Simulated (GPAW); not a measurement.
# Calculated records

## H-GaAs-H chair monolayer in an electric field

The cell holds 4 atoms: 2 H, 1 As and 1 Ga. Cell: a = 4.099 Å, b = 4.099 Å, c = 21.906 Å, α = 90.0°, β = 90.0°, γ = 120.0°. Vacuum lies along c.

```yaml
method: GPAW, PAW setups; slab in vacuum (and 2 further levels or steps)
program: GPAW 26.7.0
settings_of_one_run: mode pw, cutoff 500 eV, PBE, k mesh (9, 9), fermi-dirac smearing, smearing width 0.05 eV, nbands 200, dipole on, probe 6.8 Å, vac 9 Å
cost: 10 runs, 12 min in all on 1 thread of Arm Neoverse V1, shared host (the runs of this entry)
notes: The levels nearest the Fermi level on the mesh lie 1.65 eV apart, so the slab is gapped there: the smearing puts the Fermi level inside the gap, and from either face the ionisation energy is the work function plus 0.84 eV. Both are Kohn-Sham levels on the mesh, and semilocal gaps are too small, so the affinity tends to come out too large and the ionisation energy too small. The relaxation of atoms and cell ran in a fully periodic cell without the dipole layer, so the atoms of this polar layer felt a small spurious field. The layer’s cell and atoms come from the relaxation; spin-orbit coupling and temperature are left out.
work_function_upper_and_lower_face_fermi_level_placed_in_the_gap_by_the_smearing: 5.200 and 3.912 eV
ionisation_energy_from_the_upper_face_highest_filled_level_on_the_mesh: 6.04 eV
electron_affinity_from_the_upper_face_lowest_empty_kohn_sham_level_on_the_mesh: 4.39 eV
dipole_along_the_normal: -0.104 e Å
induced_dipole_per_field: 0.307 e Å per V/Å
out_of_plane_polarisability_per_area_alpha_eps_0_a: 3.82 Å
```

The field induces 0.307 e Å per V/Å, a polarisable thickness α/(ε0 A) of 3.82 Å beside 3.91 Å between the outermost nuclei. A perfect conductor would give the distance between its two image planes; a dielectric of thickness t gives t(1 - 1/ε). The two faces differ by 1.3 eV, the step that the slab's dipole makes (e p/(ε0 A) gives 1.3 eV), so the dipole layer is needed.

[Logs are printed without paths, hosts, clocks, repeated set-up lines and the standing remarks that a program may print on its own settings, such as how far it seeks lower states.]

[Hosts, paths, dates, database ids (printed as entryN), source tags and the programs' standing remarks are cut or masked in the printed files.]
